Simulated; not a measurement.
# Dielectric response of LiCl (001) films, part 2 of 3

Aim: the electronic and static ε of rocksalt LiCl (001) from films of several thicknesses in a field.

Plane-wave DFT, PBE, built-in PAW (the session's first sound run).

So far. Step 13 (Atoms held, 10 atoms, units 5, field -0.1 V/Å): The dipole is -0.0644 e·Å, and the gap on the mesh 5.477 eV.

### 14. Response with the atoms held, 10 atoms, units 5

This step: plane-wave DFT, PBE, built-in PAW; response to a field along the normal, atoms held.

Local field over the applied field, running mean. From the potentials at -0.1 and 0.1 V/Å; running mean over 2.57 Å, taken twice. Local field over applied field against z:

z (Å), local field over applied field and a bar from the least value:
```
        4      0.999 ##############################
        5      0.991 ##############################
        6      0.939 ###########################
        7      0.785 ####################
        8      0.560 ##########
        9      0.390 ###
       10      0.334 
       11      0.337 
       12      0.341 
       13      0.340 
       14      0.339 
       15      0.339 
       16      0.341 
       17      0.338 
       18      0.332 
       19      0.363 #
       20      0.501 ########
       21      0.724 ##################
       22      0.907 ##########################
       23      0.984 #############################
       24      0.998 ##############################
```

The induced dipole is that of a conductor 8.82 Å thick.

### 15. Relaxing in the field, 10 atoms, units 5, field 0.05 V/Å

This step: plane-wave DFT, PBE, built-in PAW.

The same pair of relaxations in the field for this thickness.

Contents of input.yaml:

```yaml
crystal:
  lattice:
    - [3.63452886, 0.0, 0.0]
    - [0.0, 3.63452886, 0.0]
    - [0.0, 0.0, 28.28]
  atoms:
    - { symbol: Li, position: [0.5, 0.5, 0.3226033632] }
    - { symbol: Cl, position: [0.0, 0.0, 0.3159246639] }
    - { symbol: Li, position: [0.0, 0.0, 0.4067221131] }
    - { symbol: Cl, position: [0.5, 0.5, 0.4090657448] }
    - { symbol: Li, position: [0.5, 0.5, 0.5] }
    - { symbol: Cl, position: [0.0, 0.0, 0.4999999977] }
    - { symbol: Li, position: [0.0, 0.0, 0.5932778886] }
    - { symbol: Cl, position: [0.5, 0.5, 0.590934255] }
    - { symbol: Li, position: [0.5, 0.5, 0.6773966377] }
    - { symbol: Cl, position: [0.0, 0.0, 0.684075336] }
kpoints:
  mp_grid: { grid: [8, 8, 1] }
hamiltonian:
  xc: pbe
scf:
  occupations: { method: fixed }
  convergence: { dr2_threshold: 1.0e-10 }
efield:
  axis: 3
  dipole_correction: true
  ramp_position: 0.97
  ramp_width: 0.06
  amplitude: 0.05
relax:
  f_tol: 0.0006
  max_steps: 70
output:
  write_potential: true
  write_density: true
  volumetric_format: npy
```

The run is started by

```sh
$ dft run input.yaml --threads 8 --pin off --max-ram 12288MiB --backend cpu --events-out ev --progress --plain --runs-dir out
```

It took 12 s on 8 threads of Arm Neoverse V1, shared host; peak memory 0.85 GiB; 86 s of CPU time.

Step by step:

| step | energy less that of the first step (eV) | largest force component (eV/Å) |
| --- | --- | --- |
| 1 | 0.0000 | 0.0220 |
| 2 | -0.0003 | 0.0117 |
| 3 | -0.0003 | 0.0024 |
| 4 | -0.0003 | 0.0011 |
| 5 | -0.0003 | 0.0057 |
| 6 | -0.0003 | 0.0004 |

Relaxation step 5 was tried and not accepted.

Forces are held to the 8 operations that the run works with; a distortion that breaks them can't arise in this run.

The relaxed structure:

```xyz
10
Lattice="3.6345 0.0000 0.0000 0.0000 3.6345 0.0000 0.0000 0.0000 28.2800" Properties=species:S:1:pos:R:3
Li    1.8173    1.8173    9.1251
Cl    0.0000    0.0000    8.9289
Li    0.0000    0.0000   11.5045
Cl    1.8173    1.8173   11.5654
Li    1.8173    1.8173   14.1435
Cl    0.0000    0.0000   14.1365
Li    0.0000    0.0000   16.7835
Cl    1.8173    1.8173   16.7101
Li    1.8173    1.8173   19.1602
Cl    0.0000    0.0000   19.3422
```

The relaxation took 6 steps and lowered the energy by 3.3e-4 eV; the largest force on the free atoms ends at 4.4e-4 eV/Å.

The dipole is 0.0452 e·Å, and the gap on the mesh 5.840 eV.

### 16. Relaxing in the field, 10 atoms, units 5, field -0.05 V/Å

Edit input.yaml of step 15 so:

```diff
@@ -28,3 +28,3 @@
   ramp_width: 0.06
-  amplitude: 0.05
+  amplitude: -0.05
 relax:
```

Wall time 12 s (8 threads); peak memory 0.86 GiB.

Step by step:

| step | energy less that of the first step (eV) | largest force component (eV/Å) |
| --- | --- | --- |
| 1 | 0.0000 | 0.0220 |
| 2 | -0.0003 | 0.0117 |
| 3 | -0.0003 | 0.0024 |
| 4 | -0.0003 | 0.0011 |
| 5 | -0.0003 | 0.0057 |
| 6 | -0.0003 | 0.0004 |

Relaxation step 5 was tried and not accepted.

Forces are held to the 8 operations that the run works with; a distortion that breaks them can't arise in this run.

The relaxation took 6 steps and lowered the energy by 3.3e-4 eV; the largest force on the free atoms ends at 4.4e-4 eV/Å.

The dipole is -0.0452 e·Å, and the gap on the mesh 5.840 eV.

### 17. Response with the atoms relaxed, 10 atoms, units 5

This step: plane-wave DFT, PBE, built-in PAW; response to a field along the normal, atoms relaxed.

Local field over the applied field, running mean. From the potentials at -0.05 and 0.05 V/Å; running mean over 2.57 Å, taken twice. Local field over applied field against z:

| z (Å) | local field over applied field |
| --- | --- |
| 4.0 | 0.999 |
| 4.5 | 0.996 |
| 5.0 | 0.987 |
| 5.5 | 0.948 |
| 6.0 | 0.845 |
| 6.5 | 0.756 |
| 7.0 | 0.686 |
| 7.5 | 0.569 |
| 8.0 | 0.438 |
| 8.5 | 0.396 |
| 9.0 | 0.312 |
| 9.5 | 0.148 |
| 10.0 | 0.0556 |
| 10.5 | 0.0296 |
| 11.0 | -0.0279 |
| 11.5 | -0.0566 |
| 12.0 | 0.00997 |
| 12.5 | 0.0583 |
| 13.0 | 0.0672 |
| 13.5 | 0.0919 |
| 14.0 | 0.131 |
| 14.5 | 0.117 |
| 15.0 | 0.0755 |
| 15.5 | 0.0644 |
| 16.0 | 0.0458 |
| 16.5 | -0.0255 |
| 17.0 | -0.0566 |
| 17.5 | 0.00497 |
| 18.0 | 0.0398 |
| 18.5 | 0.0809 |
| 19.0 | 0.222 |
| 19.5 | 0.363 |
| 20.0 | 0.404 |
| 20.5 | 0.490 |
| 21.0 | 0.628 |
| 21.5 | 0.718 |
| 22.0 | 0.790 |
| 22.5 | 0.895 |
| 23.0 | 0.972 |
| 23.5 | 0.992 |
| 24.0 | 0.998 |

The induced dipole is that of a conductor 12.37 Å thick.

### 18. Relaxation, 16 atoms, units 8

This step: plane-wave DFT, PBE, built-in PAW.

System of this step: LiCl (001), 8 units. The cell holds 16 atoms: 8 Li and 8 Cl. Cell: a = 3.635 Å, b = 3.635 Å, c = 35.990 Å, α = 90.0°, β = 90.0°, γ = 90.0°. It derives from LiCl (rocksalt LiCl). Vacuum lies along c.

Contents of input.yaml:

```yaml
crystal:
  lattice:
    - [3.63452886, 0.0, 0.0]
    - [0.0, 3.63452886, 0.0]
    - [0.0, 0.0, 35.99]
  atoms:
    - { symbol: Li, position: [0.5, 0.5, 0.2500694637] }
    - { symbol: Cl, position: [0.0, 0.0, 0.2500694637] }
    - { symbol: Li, position: [0.0, 0.0, 0.3214781884] }
    - { symbol: Cl, position: [0.5, 0.5, 0.3214781884] }
    - { symbol: Li, position: [0.5, 0.5, 0.392886913] }
    - { symbol: Cl, position: [0.0, 0.0, 0.392886913] }
    - { symbol: Li, position: [0.0, 0.0, 0.4642956377] }
    - { symbol: Cl, position: [0.5, 0.5, 0.4642956377] }
    - { symbol: Li, position: [0.5, 0.5, 0.5357043623] }
    - { symbol: Cl, position: [0.0, 0.0, 0.5357043623] }
    - { symbol: Li, position: [0.0, 0.0, 0.607113087] }
    - { symbol: Cl, position: [0.5, 0.5, 0.607113087] }
    - { symbol: Li, position: [0.5, 0.5, 0.6785218116] }
    - { symbol: Cl, position: [0.0, 0.0, 0.6785218116] }
    - { symbol: Li, position: [0.0, 0.0, 0.7499305363] }
    - { symbol: Cl, position: [0.5, 0.5, 0.7499305363] }
kpoints:
  mp_grid: { grid: [8, 8, 1] }
hamiltonian:
  xc: pbe
scf:
  occupations: { method: fixed }
  convergence: { dr2_threshold: 1.0e-09 }
efield:
  axis: 3
  dipole_correction: true
  ramp_position: 0.97
  ramp_width: 0.06
relax:
  f_tol: 0.003
  max_steps: 100
output:
  write_potential: true
  write_density: true
  volumetric_format: npy
```

Elapsed: 25 s, on 8 threads; peak memory 1.3 GiB.

Relaxation path:

| step | energy less that of the first step (eV) | largest force component (eV/Å) |
| --- | --- | --- |
| 1 | 0.0000 | 0.3153 |
| 2 | -0.0263 | 0.2383 |
| 3 | -0.0612 | 0.0269 |
| 4 | -0.0626 | 0.0083 |
| 5 | -0.0627 | 0.0016 |

Forces are held to the 8 operations that the run works with; a distortion that breaks them can't arise in this run.

The atoms that moved most (Å):

| atom | dx | dy | dz | length |
| --- | --- | --- | --- | --- |
| Li15 | 0.000 | 0.000 | -0.112 | 0.112 |
| Li1 | 0.000 | 0.000 | 0.112 | 0.112 |
| Li3 | 0.000 | 0.000 | -0.088 | 0.088 |
| Li13 | 0.000 | 0.000 | 0.088 | 0.088 |
| Cl2 | 0.000 | 0.000 | -0.080 | 0.080 |
| Cl16 | 0.000 | 0.000 | 0.080 | 0.080 |
| Cl12 | 0.000 | 0.000 | 0.016 | 0.016 |
| Cl6 | 0.000 | 0.000 | -0.016 | 0.016 |

Running mean over 2.57 Å of the planar mean; the ramp of the sawtooth is left out. The electron's electrostatic potential energy less the highest filled level by z:

| z (Å) | electron's electrostatic potential energy less the highest filled level (eV) |
| --- | --- |
| 4 | 7.10 |
| 5 | 7.10 |
| 6 | 7.07 |
| 7 | 6.47 |
| 8 | 2.29 |
| 9 | 0.518 |
| 10 | 0.310 |
| 11 | 0.274 |
| 12 | 0.378 |
| 13 | 0.528 |
| 14 | 0.419 |
| 15 | 0.407 |
| 16 | 0.395 |
| 17 | 0.396 |
| 18 | 0.450 |
| 19 | 0.395 |
| 20 | 0.395 |
| 21 | 0.407 |
| 22 | 0.419 |
| 23 | 0.529 |
| 24 | 0.376 |
| 25 | 0.274 |
| 26 | 0.313 |
| 27 | 0.522 |
| 28 | 2.33 |
| 29 | 6.49 |
| 30 | 7.08 |
| 31 | 7.10 |
| 32 | 7.10 |

The relaxation took 5 steps and lowered the energy by 0.063 eV; the largest force on the free atoms ends at 0.0016 eV/Å.

The gap is 5.91 eV, with the valence edge 7.10 eV and the conduction edge 1.19 eV under the upper vacuum level.

### 19. Side by side

Times are for 8 threads of Arm Neoverse V1, shared host. The series side by side:

| no. | units | gap by band count (eV) | ionisation energy, upper face (eV) | electron affinity, upper face (eV) | time | memory (GiB) |
| --- | --- | --- | --- | --- | --- | --- |
| 1 | 3 | 5.766 | 7.051 | 1.285 | 4.8 s | 0.67 |
| 2 | 5 | 5.875 | 7.096 | 1.221 | 12 s | 0.86 |
| 3 | 8 | 5.911 | 7.102 | 1.190 | 25 s | 1.3 |

The valence density, planar mean (3) oscillates, so the rows of the table below give means over windows of 1 Å about each position, cut where the curve ends. Its maxima inside the range that stand out by 2 % of the span (Å: e/Å³): 9.1: 0.633, 11.6: 0.633, 14.0: 0.633. Its minima: 10.3: 0.0776, 12.9: 0.0776.

The runs together. The valence density, planar mean by z; means over each step:

| z (Å) | 3 (e/Å³) | 5 (e/Å³) | 8 (e/Å³) |
| --- | --- | --- | --- |
| 5 | 1.3e-5 | 1.4e-5 | 1.4e-5 |
| 6 | 2.9e-4 | 3.0e-4 | 3.1e-4 |
| 7 | 0.00653 | 0.00683 | 0.00717 |
| 8 | 0.130 | 0.134 | 0.140 |
| 9 | 0.496 | 0.493 | 0.491 |
| 10 | 0.143 | 0.143 | 0.140 |
| 11 | 0.317 | 0.333 | 0.342 |
| 12 | 0.386 | 0.368 | 0.360 |
| 13 | 0.117 | 0.124 | 0.124 |
| 14 | 0.487 | 0.485 | 0.486 |
| 15 | 0.177 | 0.188 | 0.186 |
| 16 | 0.0102 | 0.236 | 0.252 |
| 17 | 4.4e-4 | 0.458 | 0.443 |
| 18 | 2.0e-5 | 0.110 | 0.112 |
| 19 | 9.5e-7 | 0.452 | 0.447 |
| 20 | 0 | 0.236 | 0.247 |
| 21 | 0 | 0.0171 | 0.190 |
| 22 | 0 | 7.3e-4 | 0.483 |

### 20. The relaxed film, single point, 16 atoms, units 8

Contents of input.yaml:

```yaml
crystal:
  lattice:
    - [3.63452886, 0.0, 0.0]
    - [0.0, 3.63452886, 0.0]
    - [0.0, 0.0, 35.99]
  atoms:
    - { symbol: Li, position: [0.5, 0.5, 0.2531676673] }
    - { symbol: Cl, position: [0.0, 0.0, 0.2478418462] }
    - { symbol: Li, position: [0.0, 0.0, 0.3190218415] }
    - { symbol: Cl, position: [0.5, 0.5, 0.3210901156] }
    - { symbol: Li, position: [0.5, 0.5, 0.3930848296] }
    - { symbol: Cl, position: [0.0, 0.0, 0.3924411896] }
    - { symbol: Li, position: [0.0, 0.0, 0.4639493895] }
    - { symbol: Cl, position: [0.5, 0.5, 0.4642186294] }
    - { symbol: Li, position: [0.5, 0.5, 0.5360506117] }
    - { symbol: Cl, position: [0.0, 0.0, 0.5357813726] }
    - { symbol: Li, position: [0.0, 0.0, 0.6069151711] }
    - { symbol: Cl, position: [0.5, 0.5, 0.607558811] }
    - { symbol: Li, position: [0.5, 0.5, 0.6809781585] }
    - { symbol: Cl, position: [0.0, 0.0, 0.6789098829] }
    - { symbol: Li, position: [0.0, 0.0, 0.7468323311] }
    - { symbol: Cl, position: [0.5, 0.5, 0.7521581524] }
kpoints:
  mp_grid: { grid: [8, 8, 1] }
hamiltonian:
  xc: pbe
scf:
  occupations: { method: fixed }
  convergence: { dr2_threshold: 1.0e-09 }
efield:
  axis: 3
  dipole_correction: true
  ramp_position: 0.97
  ramp_width: 0.06
output:
  eigenvalues: true
  dos: { projected: true, e_range: [-7, 7] }
  write_potential: true
  write_density: true
  volumetric_format: npy
checkpoint:
  write: end8.run
  compress: false
  write_wavefunctions: false
```

Run time: 8 s. Hardware: 8 threads; peak memory 1.4 GiB.

Running mean over 2.57 Å of the planar mean; the ramp of the sawtooth is left out. Electron's electrostatic potential energy less the highest filled level against z:

| z (Å) | electron's electrostatic potential energy less the highest filled level (eV) |
| --- | --- |
| 4 | 7.10 |
| 5 | 7.10 |
| 6 | 7.07 |
| 7 | 6.47 |
| 8 | 2.29 |
| 9 | 0.518 |
| 10 | 0.310 |
| 11 | 0.274 |
| 12 | 0.378 |
| 13 | 0.529 |
| 14 | 0.419 |
| 15 | 0.407 |
| 16 | 0.394 |
| 17 | 0.396 |
| 18 | 0.450 |
| 19 | 0.395 |
| 20 | 0.395 |
| 21 | 0.407 |
| 22 | 0.420 |
| 23 | 0.529 |
| 24 | 0.377 |
| 25 | 0.274 |
| 26 | 0.313 |
| 27 | 0.522 |
| 28 | 2.33 |
| 29 | 6.49 |
| 30 | 7.08 |
| 31 | 7.10 |
| 32 | 7.10 |

The gap is 5.91 eV, with the valence edge 7.10 eV and the conduction edge 1.19 eV under the upper vacuum level.

### 21. Atoms held, 16 atoms, units 8, field 0.1 V/Å

Edit input.yaml of step 20 so:

```diff
@@ -28,3 +28,3 @@
   occupations: { method: fixed }
-  convergence: { dr2_threshold: 1.0e-09 }
+  convergence: { dr2_threshold: 1.0e-10 }
 efield:
@@ -34,5 +34,4 @@
   ramp_width: 0.06
+  amplitude: 0.1
 output:
-  eigenvalues: true
-  dos: { projected: true, e_range: [-7, 7] }
   write_potential: true
@@ -40,5 +39 @@
   volumetric_format: npy
-checkpoint:
-  write: end8.run
-  compress: false
-  write_wavefunctions: false
```

Wall time 8.8 s (8 threads); peak memory 1.4 GiB; 68 s of CPU time.

The dipole is 0.102 e·Å, and the gap on the mesh 5.221 eV.

### 22. Single point, 16 atoms, units 8, field -0.1 V/Å

Edit input.yaml of step 21 so:

```diff
@@ -34,3 +34,3 @@
   ramp_width: 0.06
-  amplitude: 0.1
+  amplitude: -0.1
 output:
```

Wall time 10 s (8 threads); peak memory 1.4 GiB; 78 s of CPU time.

The dipole is -0.102 e·Å, and the gap on the mesh 5.221 eV.

### 23. Response with the atoms held, 16 atoms, units 8

This step: plane-wave DFT, PBE, built-in PAW; response to a field along the normal, atoms held.

Local field over the applied field, running mean. From the potentials at -0.1 and 0.1 V/Å; running mean over 2.57 Å, taken twice. Table of local field over applied field by z:

| z (Å) | local field over applied field |
| --- | --- |
| 4 | 0.999 |
| 5 | 0.991 |
| 6 | 0.938 |
| 7 | 0.782 |
| 8 | 0.557 |
| 9 | 0.388 |
| 10 | 0.334 |
| 11 | 0.337 |
| 12 | 0.341 |
| 13 | 0.340 |
| 14 | 0.339 |
| 15 | 0.338 |
| 16 | 0.339 |
| 17 | 0.339 |
| 18 | 0.339 |
| 19 | 0.339 |
| 20 | 0.339 |
| 21 | 0.338 |
| 22 | 0.339 |
| 23 | 0.340 |
| 24 | 0.341 |
| 25 | 0.337 |
| 26 | 0.334 |
| 27 | 0.389 |
| 28 | 0.559 |
| 29 | 0.784 |
| 30 | 0.939 |
| 31 | 0.991 |

The induced dipole is that of a conductor 13.93 Å thick.

### 24. Field on, atoms free, 16 atoms, units 8, field 0.05 V/Å

This step: plane-wave DFT, PBE, built-in PAW.

Edit input.yaml of step 22 so:

```diff
@@ -34,3 +34,6 @@
   ramp_width: 0.06
-  amplitude: -0.1
+  amplitude: 0.05
+relax:
+  f_tol: 0.0006
+  max_steps: 70
 output:
```

Elapsed: 28 s, on 8 threads; peak memory 1.3 GiB; 3.5 min of CPU time.

The relaxation took 6 steps and lowered the energy by 5.2e-4 eV; the largest force on the free atoms ends at 2.2e-4 eV/Å.

The dipole is 0.0715 e·Å, and the gap on the mesh 5.831 eV.

### 25. Relaxing in the field, 16 atoms, units 8, field -0.05 V/Å

Edit input.yaml of step 24 so:

```diff
@@ -34,3 +34,3 @@
   ramp_width: 0.06
-  amplitude: 0.05
+  amplitude: -0.05
 relax:
```

Run time: 30 s. Hardware: 8 threads; peak memory 1.3 GiB; 3.7 min of CPU time.

The relaxation took 6 steps and lowered the energy by 5.2e-4 eV; the largest force on the free atoms ends at 2.2e-4 eV/Å.

The dipole is -0.0715 e·Å, and the gap on the mesh 5.831 eV.

### 26. Response with the atoms relaxed, 16 atoms, units 8

This step: plane-wave DFT, PBE, built-in PAW; response to a field along the normal, atoms relaxed.

Local field over the applied field, running mean. From the potentials at -0.05 and 0.05 V/Å; running mean over 2.57 Å, taken twice. Table of local field over applied field by z:

z (Å), local field over applied field and a bar from the least value:
```
        4      0.999 ##############################
        5      0.986 ##############################
        6      0.840 #########################
        7      0.684 #####################
        8      0.436 #############
        9      0.308 ##########
       10      0.056 ##
       11     -0.023 
       12      0.029 ##
       13      0.076 ###
       14      0.102 ####
       15      0.061 ##
       16      0.054 ##
       17      0.060 ##
       18      0.067 ###
       19      0.060 ##
       20      0.055 ##
       21      0.061 ##
       22      0.102 ####
       23      0.076 ###
       24      0.028 #
       25     -0.022 
       26      0.057 ##
       27      0.311 ##########
       28      0.438 ##############
       29      0.686 #####################
       30      0.842 #########################
       31      0.986 ##############################
```

The induced dipole is that of a conductor 19.58 Å thick.

### 27. Electronic ε from the series

This step: plane-wave DFT, PBE, built-in PAW; permittivity from the thickness series, atoms held.

Each added layer adds t(1 − 1/ε) to the dipole term, so the slope against thickness gives ε without a choice of where the film ends.

This step gave:

| Property | Result |
| --- | --- |
| slope | 0.6595 |
| intercept of the fit | 1.956 Å |
| ε of the interior | 2.937 |

The equivalent conductor thickness by distance between the outer atoms:

| distance between the outer atoms (Å) | equivalent conductor thickness (Å) |
| --- | --- |
| 5.24 | 5.42 |
| 10.41 | 8.82 |
| 18.15 | 13.9 |

By hand, from the thinnest and the thickest film: slope = (13.929 − 5.416) / (18.150 − 5.242) = 0.660, so ε = 1/(1 − 0.660) = 2.94.

### 28. Static ε from the series

This step: plane-wave DFT, PBE, built-in PAW; permittivity from the thickness series, atoms relaxed.

The same fit for the relaxed films. The nearer its slope lies to 1, the more ε hangs on small errors.

This step gave:

| Property | Result |
| --- | --- |
| slope | 0.9266 |
| intercept of the fit | 2.747 Å |
| ε of the interior | 13.62 |

The equivalent conductor thickness by distance between the outer atoms:

| distance between the outer atoms (Å) | equivalent conductor thickness (Å) |
| --- | --- |
| 5.24 | 7.62 |
| 10.41 | 12.4 |
| 18.16 | 19.6 |

By hand, from the thinnest and the thickest film: slope = (19.579 − 7.616) / (18.155 − 5.239) = 0.926, so ε = 1/(1 − 0.926) = 13.6. One nm of such a film has the capacitance of 3.9/13.6 = 0.29 nm of SiO₂ (its equivalent oxide thickness).

### 29. The bulk crystal

This step: plane-wave DFT, PBE, built-in PAW.

System of this step: rocksalt LiCl. Symmetry: Fm-3m, No. 225, cubic system. Conventional cell: a = 5.140 Å, b = 5.140 Å, c = 5.140 Å, α = 90.00°, β = 90.00°, γ = 90.00°. Li has 6 Cl at 2.57 Å nearest. Nearest to Cl lie 6 Li at 2.57 Å. Farther neighbours and most contacts between anions are not listed.

Band edges are better read in the bulk than in a thin slab, where confinement and surface states shift them. The bulk run gives them against its mean potential.

Contents of input.yaml:

```yaml
crystal:
  lattice:
    - [0.0, 2.57, 2.57]
    - [2.57, 0.0, 2.57]
    - [2.57, 2.57, 0.0]
  atoms:
    - { symbol: Li, position: [0.0, 0.0, 0.0] }
    - { symbol: Cl, position: [0.5, 0.5, 0.5] }
kpoints:
  mp_grid: { grid: [10, 10, 10] }
  band_path: { path: [VBM, CBM], npoints: 1 }
hamiltonian:
  xc: pbe
scf:
  occupations: { method: fixed }
  convergence: { dr2_threshold: 1.0e-09 }
output:
  eigenvalues: true
checkpoint:
  write: bulk.run
  compress: false
  write_wavefunctions: false
```

It took 0.78 s on 8 threads; peak memory 0.27 GiB.

Numbers from this step:

```yaml
gap_on_the_k_mesh: 6.293 eV
gap_along_the_path: 6.290 eV
smallest_direct_gap_along_the_path: 6.293 eV
gap_the_smaller_of_path_and_mesh: 6.290 eV
```

The gap is 6.29 eV.

(Continued in part 3 of 3.)

[Logs are printed without paths, hosts, clocks, repeated set-up lines and the standing remarks that a program may print on its own settings, such as how far it seeks lower states.]

[Hosts, paths, dates, database ids (printed as entryN), source tags and the programs' standing remarks are cut or masked in the printed files.]

[Maps of the electrostatic potential energy from the program leave out the sawtooth potential of an applied field or a dipole correction, so their vacuum need not be flat; planar profiles and work functions include it.]
